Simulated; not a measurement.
# Scatterers in a linear C chain, part 2 of 4

Aim: how strongly do single defects scatter electrons in this chain?

DFT PBEsol, plane waves, PAW; relaxation of a chain's period (the session's first sound run).

So far. Step 2 (Relaxing the period): The cell's length comes to 1.281 Å with no moment. Step 3 (The wire at its relaxed period): At the computed energy nearest the Fermi level there are 2 channels a spin, and the thermal average gives 2.00 G₀.

## Step 4: Relaxation of the scattering region

This step: DFT PBEsol, plane waves, PAW; relaxation of a junction in a chain, ends held.

System of this step: linear C chain, one C replaced by Ir. The cell holds 16 atoms: 15 C and 1 Ir. Cell: a = 7.500 Å, b = 7.500 Å, c = 21.668 Å, α = 90.0°, β = 90.0°, γ = 90.0°. Regions: held atoms, 7 atoms (7 C); free atoms, 9 atoms (8 C and 1 Ir). Vacuum lies along a and b. The structure's axis is c.

9 atoms at the defect are free to relax, while 7 stay where the perfect chain has them, so that the ends still repeat as a lead.

Input file input.yaml:

```yaml
crystal:
  lattice:
    - [7.5, 0.0, 0.0]
    - [0.0, 7.5, 0.0]
    - [0.0, 0.0, 21.6680740398]
  atoms:
    - { symbol: C, position: [0.5, 0.5, 0.0] }
    - { symbol: C, position: [0.5, 0.5, 0.059125219] }
    - { symbol: C, position: [0.5, 0.5, 0.118250438] }
    - { symbol: C, position: [0.5, 0.5, 0.177375658] }
    - { symbol: C, position: [0.5, 0.5, 0.236500877] }
    - { symbol: C, position: [0.5, 0.5, 0.295626096] }
    - { symbol: C, position: [0.5, 0.5, 0.354751315] }
    - { symbol: C, position: [0.5, 0.5, 0.413876534] }
    - { symbol: Ir, position: [0.5, 0.5, 0.5], spin: 1.0 }
    - { symbol: C, position: [0.5, 0.5, 0.586123466] }
    - { symbol: C, position: [0.5, 0.5, 0.645248685] }
    - { symbol: C, position: [0.5, 0.5, 0.704373904] }
    - { symbol: C, position: [0.5, 0.5, 0.763499123] }
    - { symbol: C, position: [0.5, 0.5, 0.822624342] }
    - { symbol: C, position: [0.5, 0.5, 0.881749562] }
    - { symbol: C, position: [0.5, 0.5, 0.940874781] }
magnetization:
  spin_polarized: true
kpoints:
  mp_grid: { grid: [1, 1, 3] }
scf:
  occupations: { method: fermi_dirac, width: 0.05 }
hamiltonian:
  xc: pbesol
relax:
  constraints: [{ sites: [0, 1, 2, 3, 13, 14, 15] }]
  f_tol: 0.03
  max_steps: 40
```

Started as:

```bash
> dft run input.yaml --threads 4 --pin off --max-ram 8192MiB --backend cpu --events-out ev --progress --plain --runs-dir out
```

Numbers of over 12 decimals in the logs are rounded to 6 here.

The program printed:

```text
[...]
Crystal: 16 atoms, lattice volume = 1218.829 Å³
Basis set: ecut = 420 eV, 23913 PW (Γ), exchange–correlation on 108×108×300 points (8 copies of the dense FFT grid, shifted against one another)
Bands: 55, of which v1, the nominal top of the filled ones, is band 39 counted from 1 (38 counted from 0)
Symmetry: 16 space group operations
[...]
k-points: 2 of 3
[...]
Starting moments: Σ|m| = 1 μB on 1 of 16 sites
[...]
SCF iter   1: F=—  HF=-15489.422001 eV  |F-HF|=—  |Δ(HF+E_count)|=         —  Δρ=2.73e-2 (↑2.61e-2 ↓2.73e-2)  dr2=5.02e1  dr2_m=2.45e-1  M=1.498 μB ∫|m|=1.507 μB  β_m=0.30  ethr=3.10e-3  ⟨swp⟩=5.8  Hψ=949  notcnv=0  defer=15
[...]
spin=Collinear: LDOS preconditioning applied to the charge; magnetization (m = ρ↑ − ρ↓) channel mixes plain (no charge-response kernel on spin).
SCF iter   2: F=—  HF=-15483.176633 eV  |F-HF|=—  |Δ(HF+E_count)|=    6.25e0  Δρ=1.79e-2 (↑1.66e-2 ↓1.79e-2)  dr2=2.00e1  dr2_m=1.76e-1  M=2.012 μB ∫|m|=2.015 μB  β_m=0.59  ethr=3.10e-3  ⟨swp⟩=2.0  Hψ=424  notcnv=0  defer=36
[...]
SCF iter  15: F=-15477.633489 eV  HF=-15477.633490 eV  |F-HF|=4.80e-7  |Δ(HF+E_count)|=   3.32e-6  Δρ=1.01e-5 (↑4.39e-6 ↓1.01e-5)  dr2=1.02e-6  dr2_m=3.05e-7  M=1.023 μB ∫|m|=1.725 μB  ethr=5.97e-9  ⟨swp⟩=2.0  Hψ=716  notcnv=0
SCF 1 converged in 15 iterations: F = -15477.633489 eV  dr2 = 1.02e-6
[...]
relax step   1: F+E_penalty+E_count = -15477.63348926 eV  Δ(F+E_penalty+E_count) = +0.000e0 eV  max|allowed force component| = 7.067e-1 eV/Å  Δτ_max = 0.0000 Å  (15 SCF iters, dr2 threshold 2.25e-5 eV, accepted)
[...]
Starting moments: Σ|m| = 1 μB on 1 of 16 sites; this step starts from the density that it was given
[...]
SCF iter   1: F=—  HF=-15477.643714 eV  |F-HF|=—  |Δ(HF+E_count)|=         —  Δρ=4.32e-4 (↑4.32e-4 ↓4.32e-4)  dr2=8.65e-3  dr2_m=2.05e-5  M=1.028 μB ∫|m|=1.733 μB  β_m=0.65  ethr=1.25e-5  ⟨swp⟩=2.0  Hψ=668  notcnv=0  defer=28
[...]
spin=Collinear: Resta preconditioning applied to the charge; magnetization (m = ρ↑ − ρ↓) channel mixes plain (no charge-response kernel on spin).
SCF iter   2: F=—  HF=-15477.645381 eV  |F-HF|=—  |Δ(HF+E_count)|=   1.67e-3  Δρ=3.73e-4 (↑3.62e-4 ↓3.73e-4)  dr2=2.51e-2  dr2_m=1.79e-5  M=1.016 μB ∫|m|=1.728 μB  β_m=0.26  ethr=1.12e-5  ⟨swp⟩=2.0  Hψ=380  notcnv=0  defer=28  recentre
[...]
SCF iter  10: F=-15477.641727 eV  HF=-15477.641730 eV  |F-HF|=3.23e-6  |Δ(HF+E_count)|=   4.65e-7  Δρ=7.35e-6 (↑3.63e-6 ↓7.35e-6)  dr2=3.49e-6  dr2_m=8.96e-8  M=1.026 μB ∫|m|=1.744 μB  ethr=3.92e-9  ⟨swp⟩=2.0  Hψ=612  notcnv=0
SCF 2 converged in 10 iterations: F = -15477.641727 eV  dr2 = 3.49e-6
relax step   2: F+E_penalty+E_count = -15477.64172693 eV  Δ(F+E_penalty+E_count) = -8.238e-3 eV  max|allowed force component| = 1.917e-1 eV/Å  Δτ_max = 0.0099 Å  (10 SCF iters, dr2 threshold 3.12e-5 eV, accepted)
SCF iter   1: F=—  HF=-15477.642232 eV  |F-HF|=—  |Δ(HF+E_count)|=         —  Δρ=8.56e-5 (↑8.56e-5 ↓8.35e-5)  dr2=3.83e-4  dr2_m=1.61e-6  M=1.028 μB ∫|m|=1.747 μB  β_m=0.65  ethr=1.84e-6  ⟨swp⟩=4.0  Hψ=520  notcnv=0  defer=28
[...]
SCF iter   6: F=-15477.642118 eV  HF=-15477.642119 eV  |F-HF|=1.41e-7  |Δ(HF+E_count)|=   3.54e-7  Δρ=3.39e-6 (↑3.39e-6 ↓2.44e-6)  dr2=2.51e-7  dr2_m=2.50e-8  M=1.028 μB ∫|m|=1.749 μB  ethr=2.98e-9  ⟨swp⟩=3.0  Hψ=524  notcnv=0
SCF 3 converged in 6 iterations: F = -15477.642118 eV  dr2 = 2.51e-7
relax step   3: F+E_penalty+E_count = -15477.64211842 eV  Δ(F+E_penalty+E_count) = -3.915e-4 eV  max|allowed force component| = 2.253e-2 eV/Å  Δτ_max = 0.0017 Å  (6 SCF iters, dr2 threshold 2.30e-6 eV, accepted)
[...]
SCF iter   7: F=-15477.642119 eV  HF=-15477.642119 eV  |F-HF|=1.56e-10  |Δ(HF+E_count)|=   8.25e-9  Δρ=2.93e-7 (↑2.93e-7 ↓2.81e-7)  dr2=1.18e-9  dr2_m=6.31e-10  M=1.028 μB ∫|m|=1.750 μB  ethr=5.73e-12  ⟨swp⟩=1.0  Hψ=687  notcnv=0
SCF 4 converged in 7 iterations: F = -15477.642119 eV  dr2 = 1.18e-9
relax step   4: F+E_penalty+E_count = -15477.64211860 eV  Δ(F+E_penalty+E_count) = -1.787e-7 eV  max|allowed force component| = 2.354e-2 eV/Å  Δτ_max = 0.0000 Å  (7 SCF iters, accepted)
SCF converged after 7 iterations
Magnetization: 1.0281 μB (39.0141 up, 37.9859 down)
Absolute magnetization: 1.7504 μB (∫|ρ↑−ρ↓|, with the PAW one-centre terms)
[...]
Per-site moments (μB) at R_I (Å): [(0.00974973, 0.528466), (-0.013550, 0.528466), (0.00999512, 0.528466), (-0.014101, 0.527229), (0.010576, 0.524943), (-0.015332, 0.524943), (0.012757, 0.528430), (-0.020701, 0.528430), (0.608967, 0.773453), (-0.020701, 0.528430), (0.012757, 0.528430), (-0.015332, 0.524943), (0.010576, 0.524943), (-0.014101, 0.527229), (0.00999512, 0.528466), (-0.013550, 0.528466)]
Free energy (F): -15477.642119 eV
[...]
Internal energy: -15477.602760 eV  (E = F + TS)
E sigma→0 (E₀):  -15477.622439 eV
Entropy (-TS):   -0.039358 eV (-2.460 meV/atom)
Fermi energy:    -3.839688 eV
[...]
--- Forces (eV/Å), atoms counted from 1 ---
  atom   1  C      0.00000000     0.00000000     0.00000000
  atom   2  C     -0.00000000     0.00000000    -0.05820646
  atom   3  C      0.00000000     0.00000000     0.13707404
  atom   4  C      0.00000000     0.00000000    -0.47131635
  atom   5  C      0.00000000     0.00000000     0.01875562
  atom   6  C      0.00000000     0.00000000    -0.01470384
  atom   7  C      0.00000000     0.00000000     0.02353830
  atom   8  C      0.00000000     0.00000000    -0.01430245
  atom   9  Ir     0.00000000    -0.00000000     0.00000000
  atom  10  C      0.00000000     0.00000000     0.01430245
  atom  11  C      0.00000000     0.00000000    -0.02353830
  atom  12  C      0.00000000     0.00000000     0.01470384
  atom  13  C      0.00000000     0.00000000    -0.01875562
  atom  14  C      0.00000000     0.00000000     0.47131635
  atom  15  C      0.00000000     0.00000000    -0.13707404
  atom  16  C     -0.00000000     0.00000000     0.05820646
  max |Σ_I F_I| component: 6.94e-18 eV/Å
--- Relaxed structure (4 steps of the walk, 4 accepted, 0 SCFs on fresh bases) ---
  F+E_penalty+E_count = -15477.64211860 eV   max|allowed force component| = 2.354e-2 eV/Å
  atoms:
    - { symbol: C, position: [0.5, 0.5, 0.0] }
    - { symbol: C, position: [0.5, 0.5, 0.059125219] }
    - { symbol: C, position: [0.5, 0.5, 0.118250438] }
    - { symbol: C, position: [0.5, 0.5, 0.177375658] }
    - { symbol: C, position: [0.5, 0.5, 0.236362] }
    - { symbol: C, position: [0.5, 0.5, 0.295093] }
    - { symbol: C, position: [0.5, 0.5, 0.354344] }
    - { symbol: C, position: [0.5, 0.5, 0.413465] }
    - { symbol: Ir, position: [0.5, 0.5, 0.500000] }
    - { symbol: C, position: [0.5, 0.5, 0.586535] }
    - { symbol: C, position: [0.5, 0.5, 0.645656] }
    - { symbol: C, position: [0.5, 0.5, 0.704907] }
    - { symbol: C, position: [0.5, 0.5, 0.763638] }
    - { symbol: C, position: [0.5, 0.5, 0.822624342] }
    - { symbol: C, position: [0.5, 0.5, 0.881750] }
    - { symbol: C, position: [0.5, 0.5, 0.940875] }
```

Elapsed: 28 s, on 4 threads of Arm Neoverse V2, shared host; peak memory 1.8 GiB.

The steps of the relaxation:

```tsv
step	energy less that of the first step (eV)	largest force component (eV/Å)
1	0.0000	0.7067
2	-0.0082	0.1917
3	-0.0086	0.0225
4	-0.0086	0.0235
```

Forces are held to the 16 operations that the run works with; a distortion that breaks them can't arise in this run.

The atoms that moved most (Å):

```tsv
atom	dx	dy	dz	length
C6	0.000	0.000	-0.012	0.012
C12	0.000	0.000	0.012	0.012
C8	0.000	0.000	-0.009	0.009
C10	0.000	0.000	0.009	0.009
C7	0.000	0.000	-0.009	0.009
C11	0.000	0.000	0.009	0.009
```

This step gave:

* energy at zero smearing: -15477.6224 eV
* total moment: 1.028 μB
* absolute moment: 1.750 μB

Site moment by atom:

```tsv
atom	site moment (μB)
C1	0.010
C2	-0.014
C3	0.010
C4	-0.014
C5	0.011
C6	-0.015
C7	0.013
C8	-0.021
Ir9	0.609
C10	-0.021
C11	0.013
C12	-0.015
C13	0.011
C14	-0.014
C15	0.010
C16	-0.014
```

The largest force component on a free atom ends at 0.024 eV/Å, under the limit of 0.03. Ir ends nearest to C at 1.88 Å and C at 1.88 Å; its sphere holds +0.61 μB.

(Continued in part 3 of 4.)

[Logs are printed without paths, hosts, clocks, repeated set-up lines and the standing remarks that a program may print on its own settings, such as how far it seeks lower states.]

[Hosts, paths, dates, database ids (printed as entryN), source tags and the programs' standing remarks are cut or masked in the printed files.]
